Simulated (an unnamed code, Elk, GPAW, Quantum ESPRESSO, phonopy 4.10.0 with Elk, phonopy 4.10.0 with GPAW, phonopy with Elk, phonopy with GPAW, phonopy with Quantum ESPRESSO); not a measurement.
# GaSn (Pm-3m): zone-centre modes from displaced atoms, part 2 of 2

Aim: the zone-centre modes of GaSn (Pm-3m) from the forces on displaced atoms, in more than one program.

Quantum ESPRESSO 7.5; DFT LDA, plane waves, GBRV ultrasoft pseudopotentials (first level; the others are named where they enter).

So far, highest optical zone-centre mode (no LO-TO term) (cm⁻¹): step 5 (from forces to phonons, Quantum ESPRESSO LDA (own cell)) 101.

The structure was built from a prototype and need not be the compound's stable phase.

## 7. From forces to phonons, GPAW LDA

Level of this step: DFT LDA, scalar-relativistic, plane waves, GPAW PAW setups (phonopy 4.10.0 with GPAW).

The input, phonons.py:

```python
import numpy as np
import phonopy

ph = phonopy.load('phonopy_disp.yaml', produce_fc=False, is_nac=False)
f = np.load('forces.npy')
ph.forces = f - f.mean(axis=1, keepdims=True)
ph.produce_force_constants()
ph.symmetrize_force_constants()
ph.run_qpoints([[0, 0, 0]])
print('THz', np.round(ph.qpoints.frequencies[0], 3))
ph.set_irreps([0, 0, 0], degeneracy_tolerance=0.05)
ph.show_irreps()
```

Launch:

```console
python phonons.py
```

The program printed:

```text
THz [-0.    -0.     0.     3.057  3.057  3.057]

-------------------------------
  Irreducible representations
-------------------------------
q-point: [0. 0. 0.]
Point group: m-3m
Point group at q-point: m-3m

Original rotation matrices:

     1         2         3         4         5         6
 --------  --------  --------  --------  --------  --------
  1  0  0  -1  0  0   0 -1  0   0  1  0  -1  0  0   1  0  0
  0  1  0   0 -1  0   1  0  0  -1  0  0   0 -1  0   0  1  0
  0  0  1   0  0 -1   0  0  1   0  0 -1   0  0  1   0  0 -1

     7         8         9        10        11        12
 --------  --------  --------  --------  --------  --------
  0  1  0   0 -1  0   1  0  0  -1  0  0   0 -1  0   0  1  0
 -1  0  0   1  0  0   0 -1  0   0  1  0  -1  0  0   1  0  0
  0  0  1   0  0 -1   0  0 -1   0  0  1   0  0 -1   0  0  1

    13        14        15        16        17        18
 --------  --------  --------  --------  --------  --------
 -1  0  0   1  0  0   0  1  0   0 -1  0   0  0  1   0  0 -1
  0  1  0   0 -1  0   1  0  0  -1  0  0   1  0  0  -1  0  0
  0  0 -1   0  0  1   0  0 -1   0  0  1   0  1  0   0 -1  0

    19        20        21        22        23        24
 --------  --------  --------  --------  --------  --------
  0  0  1   0  0 -1   0  0  1   0  0 -1   0  0  1   0  0 -1
  0 -1  0   0  1  0  -1  0  0   1  0  0   0  1  0   0 -1  0
  1  0  0  -1  0  0   0 -1  0   0  1  0  -1  0  0   1  0  0

    25        26        27        28        29        30
 --------  --------  --------  --------  --------  --------
  0  0 -1   0  0  1   0  0 -1   0  0  1   0  0 -1   0  0  1
  1  0  0  -1  0  0   0 -1  0   0  1  0  -1  0  0   1  0  0
  0 -1  0   0  1  0  -1  0  0   1  0  0   0  1  0   0 -1  0

    31        32        33        34        35        36
 --------  --------  --------  --------  --------  --------
  0  0 -1   0  0  1   0  1  0   0 -1  0   1  0  0  -1  0  0
[...]
37        38        39        40        41        42
 --------  --------  --------  --------  --------  --------
[...]
43        44        45        46        47        48
 --------  --------  --------  --------  --------  --------
[...]
Transformation matrix:

 1.000  0.000  0.000
 0.000  1.000  0.000
 0.000  0.000  1.000

Rotation matrices after transformation matrix:

     E         i        C4        S4       C4^2       sgh
 --------  --------  --------  --------  --------  --------
[...]
C4        S4       C4^2       sgh       C2        sgd
 --------  --------  --------  --------  --------  --------
[...]
C4^2       sgh       C2        sgd       C3        S6
 --------  --------  --------  --------  --------  --------
[...]
C2        sgd       C3        S6        C4        S4
 --------  --------  --------  --------  --------  --------
[...]
C3        S6        C2        sgd       C3        S6
 --------  --------  --------  --------  --------  --------
[...]
C4        S4        C3        S6        C4        S4
 --------  --------  --------  --------  --------  --------
[...]
0  1  0   0 -1  0   0  0  1   0  0 -1   0  0  1   0  0 -1
  1  0  0  -1  0  0   1  0  0  -1  0  0   0 -1  0   0  1  0

    C3        S6        C2        sgd       C3        S6
 --------  --------  --------  --------  --------  --------
  0 -1  0   0  1  0  -1  0  0   1  0  0   0 -1  0   0  1  0
  0  0  1   0  0 -1   0  0  1   0  0 -1   0  0 -1   0  0  1
 -1  0  0   1  0  0   0  1  0   0 -1  0   1  0  0  -1  0  0

    C2        sgd       C3        S6        C4        S4
 --------  --------  --------  --------  --------  --------
 -1  0  0   1  0  0   0  1  0   0 -1  0   1  0  0  -1  0  0
  0  0 -1   0  0  1   0  0 -1   0  0  1   0  0 -1   0  0  1
  0 -1  0   0  1  0  -1  0  0   1  0  0   0  1  0   0 -1  0

Character table:

  1 (  -0.000): T1u
    ( 3,   0.0) ( 3, 180.0) ( 1,   0.0) ( 1, 180.0) ( 1, 180.0) ( 1,   0.0)
    ( 1,   0.0) ( 1, 180.0) ( 1, 180.0) ( 1,   0.0) ( 1, 180.0) ( 1,   0.0)
    ( 1, 180.0) ( 1,   0.0) ( 1, 180.0) ( 1,   0.0) ( 0,   0.0) ( 0,   0.0)
    ( 1, 180.0) ( 1,   0.0) ( 0,   0.0) ( 0,   0.0) ( 1,   0.0) ( 1, 180.0)
    ( 0,   0.0) ( 0,   0.0) ( 1, 180.0) ( 1,   0.0) ( 0,   0.0) ( 0,   0.0)
    ( 1,   0.0) ( 1, 180.0) ( 0,   0.0) ( 0,   0.0) ( 1,   0.0) ( 1, 180.0)
    ( 0,   0.0) ( 0,   0.0) ( 1, 180.0) ( 1,   0.0) ( 0,   0.0) ( 0,   0.0)
    ( 1, 180.0) ( 1,   0.0) ( 0,   0.0) ( 0,   0.0) ( 1,   0.0) ( 1, 180.0)

  4 (   3.057): T1u
    ( 3,   0.0) ( 3, 180.0) ( 1,   0.0) ( 1, 180.0) ( 1, 180.0) ( 1,   0.0)
    ( 1,   0.0) ( 1, 180.0) ( 1, 180.0) ( 1,   0.0) ( 1, 180.0) ( 1,   0.0)
    ( 1, 180.0) ( 1,   0.0) ( 1, 180.0) ( 1,   0.0) ( 0,   0.0) ( 0,   0.0)
    ( 1, 180.0) ( 1,   0.0) ( 0,   0.0) ( 0,   0.0) ( 1,   0.0) ( 1, 180.0)
    ( 0,   0.0) ( 0,   0.0) ( 1, 180.0) ( 1,   0.0) ( 0,   0.0) ( 0,   0.0)
    ( 1,   0.0) ( 1, 180.0) ( 0,   0.0) ( 0,   0.0) ( 1,   0.0) ( 1, 180.0)
    ( 0,   0.0) ( 0,   0.0) ( 1, 180.0) ( 1,   0.0) ( 0,   0.0) ( 0,   0.0)
    ( 1, 180.0) ( 1,   0.0) ( 0,   0.0) ( 0,   0.0) ( 1,   0.0) ( 1, 180.0)
```

Worked out from the results:

```
highest optical zone-centre mode (no LO-TO term) : 102.0 cm⁻¹
lowest optical zone-centre mode                  : 102.0 cm⁻¹
```

No LO-TO term; unit eigenvectors of the mass-weighted matrix. Modes at Γ, with each element's share of the kinetic energy:

| mode | frequency (cm⁻¹) | symmetry | Ga % | Sn % |
| --- | --- | --- | --- | --- |
| 1 | 0.0 | T1u | 37 | 63 |
| 2 | 0.0 | T1u | 37 | 63 |
| 3 | 0.0 | T1u | 37 | 63 |
| 4 | 102.0 | T1u | 63 | 37 |
| 5 | 102.0 | T1u | 63 | 37 |
| 6 | 102.0 | T1u | 63 | 37 |

The highest optical mode goes from 101.2 cm⁻¹ in the first level to 102.0 cm⁻¹ in the same cell.

## 8. Side by side: Quantum ESPRESSO LDA GBRV ultrasoft 45 (own cell) and GPAW LDA 500

Modes are matched by rank at each shared wavevector, so modes of unlike symmetry can be paired where their order differs.

Worked out from the results:

* root-mean-square difference: 0.74 cm⁻¹
* largest difference: 0.74 cm⁻¹

Mode numbers are those of the first run; the acoustic modes at Γ are left out. Frequencies side by side, by row:

| q (reciprocal lattice) | mode | Quantum ESPRESSO LDA GBRV ultrasoft 45 (own cell) (cm⁻¹) | GPAW LDA 500 (cm⁻¹) |
| --- | --- | --- | --- |
| 0 0 0 | 4 | 101.2 | 102 |
| 0 0 0 | 5 | 101.2 | 102 |
| 0 0 0 | 6 | 101.2 | 102 |

The largest difference on the solved modes is 0.74 cm⁻¹, 0.73 % of the first level's highest frequency.

## 9. Displaced cells, Elk LDA

An all-electron basis needs no pseudopotential; its forces carry a basis error. Each shift is made both ways, which removes forces left at rest.

This step: DFT LDA, all-electron LAPW, scalar-relativistic valence (Elk 11.2.3 (patched)).

The input, forces.py:

```python
import os
import numpy as np
from ase.io import read, write
from ase.calculators.elk import ELK, ElkProfile
from glob import glob

def calculator(label):
    return ELK(profile=ElkProfile(command='elk', sppath=os.path.abspath('species') + '/'), directory=label, tasks=[0], xctype=3, ngridk=np.array((12, 12, 12)),
               rgkmax=8.0, gmaxvr=14.0, lmaxo=8, lmaxapw=10, stype=3, swidth=0.00367, epspot=1e-8, epsengy=1e-6, maxscl=200, mixtype=3, nempty=6)

forces = []
for name in sorted(glob('POSCAR-*')):
    atoms = read(name, format='vasp')
    atoms.calc = calculator(name.replace('POSCAR', 'disp'))
    forces.append(atoms.get_forces())
    print(name, 'energy', round(atoms.get_potential_energy(), 6), 'eV  largest force', round(float(abs(forces[-1]).max()), 5), 'eV/A', flush=True)
np.save('forces.npy', np.array(forces))
```

The input, POSCAR:

```
Ga Sn
 1.0000000000000000
     3.5024051000000007    0.0000000000000000    0.0000000000000000
     0.0000000000000000    3.5024051000000007    0.0000000000000000
     0.0000000000000000    0.0000000000000000    3.5024051000000007
 Ga  Sn 
   1   1
Direct
  0.0000000000000000  0.0000000000000000  0.0000000000000000
  0.5000000000000000  0.5000000000000000  0.5000000000000000
```

The input, displace.py:

```python
import phonopy
from phonopy.interface.calculator import read_crystal_structure, write_supercells_with_displacements

cell, info = read_crystal_structure('POSCAR', interface_mode='vasp')
ph = phonopy.Phonopy(cell, supercell_matrix=[1, 1, 1], primitive_matrix='P')
ph.generate_displacements(distance=0.03, is_plusminus=True)
write_supercells_with_displacements('vasp', ph.supercell, ph.supercells_with_displacements)
ph.save('phonopy_disp.yaml')
print(len(ph.supercells_with_displacements), 'displaced supercells of', len(ph.supercell), 'atoms')
```

Launch:

```console
python displace.py
OMP_NUM_THREADS=2 python forces.py
```

The program printed:

```text
POSCAR-001 energy -220823.053365 eV  largest force 0.05039 eV/A
POSCAR-002 energy -220823.053365 eV  largest force 0.05035 eV/A
POSCAR-003 energy -220823.053365 eV  largest force 0.05035 eV/A
POSCAR-004 energy -220823.053365 eV  largest force 0.05039 eV/A
```

Numbers from this step:

- net force left over, by displaced cell: 0, 0, 0, 0 eV/Å

The largest force component is 0.050 eV/Å.

## 10. From forces to phonons, Elk LDA

phonons.py is that of step 7.

Launch:

```console
python phonons.py
```

The program printed:

```text
THz [-0.     0.     0.     3.056  3.056  3.056]

-------------------------------
  Irreducible representations
-------------------------------
q-point: [0. 0. 0.]
Point group: m-3m
Point group at q-point: m-3m

Original rotation matrices:

     1         2         3         4         5         6
 --------  --------  --------  --------  --------  --------
  1  0  0  -1  0  0   0 -1  0   0  1  0  -1  0  0   1  0  0
  0  1  0   0 -1  0   1  0  0  -1  0  0   0 -1  0   0  1  0
  0  0  1   0  0 -1   0  0  1   0  0 -1   0  0  1   0  0 -1

     7         8         9        10        11        12
 --------  --------  --------  --------  --------  --------
[...]
13        14        15        16        17        18
 --------  --------  --------  --------  --------  --------
[...]
37        38        39        40        41        42
[...]
43        44        45        46        47        48
[...]
Transformation matrix:

 1.000  0.000  0.000
 0.000  1.000  0.000
 0.000  0.000  1.000

[...]
C4        S4       C4^2       sgh       C2        sgd
[...]
C4^2       sgh       C2        sgd       C3        S6
[...]
C2        sgd       C3        S6        C4        S4
[...]
C3        S6        C2        sgd       C3        S6
[...]
C4        S4        C3        S6        C4        S4
[...]
C3        S6        C2        sgd       C3        S6
 --------  --------  --------  --------  --------  --------
[...]
C2        sgd       C3        S6        C4        S4
 --------  --------  --------  --------  --------  --------
[...]
0  0 -1   0  0  1   0  0 -1   0  0  1   0  0 -1   0  0  1
  0 -1  0   0  1  0  -1  0  0   1  0  0   0  1  0   0 -1  0

Character table:

  1 (  -0.000): T1u
    ( 3,   0.0) ( 3, 180.0) ( 1,   0.0) ( 1, 180.0) ( 1, 180.0) ( 1,   0.0)
    ( 1,   0.0) ( 1, 180.0) ( 1, 180.0) ( 1,   0.0) ( 1, 180.0) ( 1,   0.0)
    ( 1, 180.0) ( 1,   0.0) ( 1, 180.0) ( 1,   0.0) ( 0,   0.0) ( 0,   0.0)
[...]
4 (   3.056): T1u
[...]
( 0,   0.0) ( 0,   0.0) ( 1, 180.0) ( 1,   0.0) ( 0,   0.0) ( 0,   0.0)
    ( 1, 180.0) ( 1,   0.0) ( 0,   0.0) ( 0,   0.0) ( 1,   0.0) ( 1, 180.0)
```

No LO-TO term; unit eigenvectors of the mass-weighted matrix. Modes at Γ, with each element's share of the kinetic energy:

| mode | frequency (cm⁻¹) | symmetry | Ga % | Sn % |
| --- | --- | --- | --- | --- |
| 1 | 0.0 | T1u | 37 | 63 |
| 2 | 0.0 | T1u | 37 | 63 |
| 3 | 0.0 | T1u | 37 | 63 |
| 4 | 102.0 | T1u | 63 | 37 |
| 5 | 102.0 | T1u | 63 | 37 |
| 6 | 102.0 | T1u | 63 | 37 |

The highest optical mode goes from 101.2 cm⁻¹ in the first level to 102.0 cm⁻¹ in the same cell.

## 11. Side by side: Quantum ESPRESSO LDA GBRV ultrasoft 45 (own cell) and Elk LDA

Modes are paired by rank here, not by symmetry.

Numbers from this step:

* root-mean-square difference: 0.73 cm⁻¹
* largest difference: 0.73 cm⁻¹

Mode numbers are those of the first run; the acoustic modes at Γ are left out. Frequencies side by side, by row:

| q (reciprocal lattice) | mode | Quantum ESPRESSO LDA GBRV ultrasoft 45 (own cell) (cm⁻¹) | Elk LDA (cm⁻¹) |
| --- | --- | --- | --- |
| 0 0 0 | 4 | 101.2 | 102 |
| 0 0 0 | 5 | 101.2 | 102 |
| 0 0 0 | 6 | 101.2 | 102 |

The largest difference on the solved modes is 0.73 cm⁻¹, 0.72 % of the first level's highest frequency.

## 12. Displaced cells, GPAW LDA dzp

Atomic orbitals (dzp) on a grid make a smaller and less complete basis than plane waves.

This step: DFT LDA, scalar-relativistic, numerical atomic orbitals (dzp), GPAW PAW setups (GPAW 26.7.0).

The input, forces.py:

```python
import os
import numpy as np
from ase.io import read, write
from gpaw import GPAW, FermiDirac
from glob import glob
from ase.parallel import parprint, world

def calculator(label):
    return GPAW(mode='lcao', basis='dzp', h=0.14, xc='LDA', kpts={'size': (12, 12, 12), 'gamma': True},
                occupations=FermiDirac(0.1), convergence={'density': 1e-7}, maxiter=200, txt=label + '.txt')

forces = []
for name in sorted(glob('POSCAR-*')):
    atoms = read(name, format='vasp')
    atoms.calc = calculator(name.replace('POSCAR', 'disp'))
    forces.append(atoms.get_forces())
    parprint(name, 'energy', round(atoms.get_potential_energy(), 6), 'eV  largest force', round(float(abs(forces[-1]).max()), 5), 'eV/A', flush=True)
if world.rank == 0:
    np.save('forces.npy', np.array(forces))
```

POSCAR is that of step 9.

displace.py: that of step 9 with these lines changed.

```diff
@@ -5,3 +5,3 @@
 ph = phonopy.Phonopy(cell, supercell_matrix=[1, 1, 1], primitive_matrix='P')
-ph.generate_displacements(distance=0.03, is_plusminus=True)
+ph.generate_displacements(distance=0.02)
 write_supercells_with_displacements('vasp', ph.supercell, ph.supercells_with_displacements)
```

Launch:

```console
python displace.py
mpirun -n 2 gpaw python forces.py
```

The program printed:

```text
POSCAR-001 energy -7.774695 eV  largest force 0.03948 eV/A
POSCAR-002 energy -7.774836 eV  largest force 0.03952 eV/A
```

Numbers from this step:

```yaml
net_force_left_over_by_displaced_cell: 0.00167, 0.01163 eV/Å
```

The largest force component is 0.040 eV/Å. The forces don't sum to zero: up to 0.012 eV/Å is left over, a ripple of the grid that the frequencies inherit.

## 13. Force constants by phonopy, GPAW LDA dzp

phonons.py is that of step 10.

Launch:

```console
python phonons.py
```

The program printed:

```text
THz [-0.     0.     0.     3.172  3.172  3.172]

-------------------------------
  Irreducible representations
-------------------------------
q-point: [0. 0. 0.]
Point group: m-3m
Point group at q-point: m-3m

Original rotation matrices:

     1         2         3         4         5         6
 --------  --------  --------  --------  --------  --------
  1  0  0  -1  0  0   0 -1  0   0  1  0  -1  0  0   1  0  0
  0  1  0   0 -1  0   1  0  0  -1  0  0   0 -1  0   0  1  0
  0  0  1   0  0 -1   0  0  1   0  0 -1   0  0  1   0  0 -1

     7         8         9        10        11        12
 --------  --------  --------  --------  --------  --------
[...]
13        14        15        16        17        18
 --------  --------  --------  --------  --------  --------
[...]
37        38        39        40        41        42
[...]
43        44        45        46        47        48
[...]
Transformation matrix:

 1.000  0.000  0.000
 0.000  1.000  0.000
 0.000  0.000  1.000

[...]
C4        S4       C4^2       sgh       C2        sgd
[...]
C4^2       sgh       C2        sgd       C3        S6
[...]
C2        sgd       C3        S6        C4        S4
[...]
C3        S6        C2        sgd       C3        S6
[...]
C4        S4        C3        S6        C4        S4
[...]
C3        S6        C2        sgd       C3        S6
 --------  --------  --------  --------  --------  --------
[...]
C2        sgd       C3        S6        C4        S4
 --------  --------  --------  --------  --------  --------
[...]
0  0 -1   0  0  1   0  0 -1   0  0  1   0  0 -1   0  0  1
  0 -1  0   0  1  0  -1  0  0   1  0  0   0  1  0   0 -1  0

Character table:

  1 (  -0.000): T1u
    ( 3,   0.0) ( 3, 180.0) ( 1,   0.0) ( 1, 180.0) ( 1, 180.0) ( 1,   0.0)
    ( 1,   0.0) ( 1, 180.0) ( 1, 180.0) ( 1,   0.0) ( 1, 180.0) ( 1,   0.0)
    ( 1, 180.0) ( 1,   0.0) ( 1, 180.0) ( 1,   0.0) ( 0,   0.0) ( 0,   0.0)
[...]
4 (   3.172): T1u
[...]
( 0,   0.0) ( 0,   0.0) ( 1, 180.0) ( 1,   0.0) ( 0,   0.0) ( 0,   0.0)
    ( 1, 180.0) ( 1,   0.0) ( 0,   0.0) ( 0,   0.0) ( 1,   0.0) ( 1, 180.0)
```

Numbers from this step:

```
highest optical zone-centre mode (no LO-TO term) : 105.8 cm⁻¹
lowest optical zone-centre mode                  : 105.8 cm⁻¹
```

No LO-TO term; unit eigenvectors of the mass-weighted matrix. Modes at Γ, with each element's share of the kinetic energy:

| mode | frequency (cm⁻¹) | symmetry | Ga % | Sn % |
| --- | --- | --- | --- | --- |
| 1 | 0.0 | T1u | 37 | 63 |
| 2 | 0.0 | T1u | 37 | 63 |
| 3 | 0.0 | T1u | 37 | 63 |
| 4 | 105.8 | T1u | 63 | 37 |
| 5 | 105.8 | T1u | 63 | 37 |
| 6 | 105.8 | T1u | 63 | 37 |

The highest optical mode goes from 101 cm⁻¹ in the first level to 106 cm⁻¹ in the same cell.

## 14. The two compared: Quantum ESPRESSO LDA GBRV ultrasoft 45 (own cell) and GPAW LDA dzp

Worked out from the results:

```yaml
root_mean_square_difference: 4.6 cm⁻¹
largest_difference: 4.6 cm⁻¹
```

Optical modes, paired by symmetry label. Frequencies side by side, by row:

| q (reciprocal lattice) | mode | Quantum ESPRESSO LDA GBRV ultrasoft 45 (own cell) (cm⁻¹) | GPAW LDA dzp (cm⁻¹) |
| --- | --- | --- | --- |
| 0 0 0 | 4 | 101.2 | 105.8 |
| 0 0 0 | 5 | 101.2 | 105.8 |
| 0 0 0 | 6 | 101.2 | 105.8 |

The largest difference on the solved modes is 4.6 cm⁻¹, 4.5 % of the first level's highest frequency, on a mode that goes from 101 to 106 cm⁻¹.

## 15. The ladder

Results are set side by side.

Optical modes at the zone centre, no LO-TO term. Levels:

| level | volume (Å³/atom) | highest (cm⁻¹) | median (cm⁻¹) | lowest optical (cm⁻¹) | imaginary modes |
| --- | --- | --- | --- | --- | --- |
| Quantum ESPRESSO LDA GBRV ultrasoft 45 (own cell) | 21.48 | 101.2 | 101.2 | 101.2 | 0 |
| GPAW LDA 500 | 21.48 | 102 | 102 | 102 | 0 |
| Elk LDA | 21.48 | 102 | 102 | 102 | 0 |
| GPAW LDA dzp | 21.48 | 105.8 | 105.8 | 105.8 | 0 |

The highest mode spans 101.2 to 105.8 cm⁻¹ over the rows.

## 16. What came out

```json
{
  "space group after relaxation": "Pm-3m",
  "highest and lowest optical mode, Quantum ESPRESSO LDA GBRV ultrasoft 45 (own cell)": "101 and 101 cm⁻¹",
  "highest and lowest optical mode, GPAW LDA 500": "102 and 102 cm⁻¹",
  "highest and lowest optical mode, Elk LDA": "102 and 102 cm⁻¹",
  "highest and lowest optical mode, GPAW LDA dzp": "106 and 106 cm⁻¹",
  "highest optical zone-centre mode (no LO-TO term) (first level)": "101.2 cm⁻¹"
}
```

**Reading.** With Quantum ESPRESSO LDA the optical modes of GaSn at the zone centre lie at 101 cm⁻¹, so it is stable at Γ. In the first level's cell, Elk LDA misses Quantum ESPRESSO LDA GBRV ultrasoft 45 by 0.72 %, and GPAW LDA dzp, the farthest, misses it by 4.5 % of its highest frequency (root mean square). Of the further levels GPAW LDA 500 and Elk LDA stand closest, 0.0099 % apart by the same measure, nearer to each other than either is to the first. Elk is the one all-electron program here; GPAW LDA 500 comes nearest to it, within 0.0099 %. The forces of GPAW LDA dzp don't sum to zero, a ripple of the grid, which takes part in the differences above. Where modes are paired by rank, a crossing of modes can hide larger changes than these shares show. No row of the table has an imaginary mode at the zone centre; other wavevectors were not solved. These are harmonic frequencies at zero temperature: anharmonic shifts and linewidths and thermal expansion are left out. In a metal the frequencies hang on the k mesh and the smearing, most of all near Kohn anomalies. The runs are without spin polarisation, although the cell has an odd electron count or an open d or f shell, so a magnetic state was not tested. The unnamed code's run uses PAW files made for PBE under another functional. The structure is a hypothetical one, built on a prototype. The electrons are smeared by 0.1 eV in the forces, which acts like an electron temperature; in a metal or semimetal, modes can move by several per cent with it and with the k mesh.

[Host names and launcher messages were left out of these logs when they were recorded.]

[Logs are printed without paths, hosts, clocks, repeated set-up lines and the standing remarks that a program may print on its own settings, such as how far it seeks lower states.]

[Hosts, paths, dates, database ids (printed as entryN), source tags and the programs' standing remarks are cut or masked in the printed files.]
